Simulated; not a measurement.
# Calculated records

## (CdS)2(MgS)2 [0001] superlattice, started as wurtzite: phonons and vibrational spectra

It takes space group P3m1 (No. 156, trigonal). Conventional cell: a = 4.077 Å, b = 4.077 Å, c = 13.134 Å, α = 90.00°, β = 90.00°, γ = 120.00°. Cd has 4 S at 2.51 to 2.53 Å nearest. Nearest to Mg lie 4 S at 2.45 to 2.46 Å. Mg has 4 S at 2.45 to 2.46 Å nearest. Nearest to S lie 4 Cd at 2.51 to 2.53 Å. Nearest to S lie 3 Mg at 2.46 Å and 1 Cd at 2.53 Å. Farther neighbours and most contacts between anions are not listed.

```
method                                                  : DFT PBEsol, scalar-relativistic, plane waves, PAW
program                                                 : unnamed code
settings of one run                                     : cutoff 420 eV, 6×6×2 k-mesh, fixed occupations
cost                                                    : 4 runs, 9 min in all on 8 threads of Intel Xeon Platinum 8488C (Sapphire Rapids), shared host (the runs of this entry)
notes                                                   : The structure was built from a prototype and need not be the compound’s stable phase. The program’s warnings: field response mesh resolution. With the field response the log warns that the k mesh is coarse for the force constants too, so the frequencies may not be converged. The starting cell was built on a prototype and not taken from a measurement, so the phase need not exist. With the macroscopic field of the longitudinal modes the top of the zone-centre spectrum lies at 395 cm⁻¹, against 360 cm⁻¹ without it. Averaged over orientations, the strongest Raman line at 532 nm and 300 K is at 48 cm⁻¹, among the modes without the field; [rest of the remark cut]
space group after relaxation (within 0.01 Å)            : P3m1
volume per atom                                         : 23.6 Å³
gap on the k-mesh                                       : 1.77 eV
highest optical mode at the zone centre (no LO-TO term) : 360 cm⁻¹
top of the zone-centre spectrum with the field          : 395 cm⁻¹
lowest optical zone-centre mode                         : 37.5 cm⁻¹
mean high-frequency dielectric constant                 : 5.07
mean static dielectric constant                         : 8.04
largest Born charge (third of the trace)                : -2.07 e
imaginary modes at Γ (the only wavevector solved)       : none
```

The structure is stable against zone-centre distortions, since no mode there is imaginary; runs at other wavevectors are not part of this account. Without the field, the optical modes at Γ span 37 to 360 cm⁻¹.

[Logs are printed without paths, hosts, clocks, repeated set-up lines and the standing remarks that a program may print on its own settings, such as how far it seeks lower states.]

[Hosts, paths, dates, database ids (printed as entryN), source tags and the programs' standing remarks are cut or masked in the printed files.]
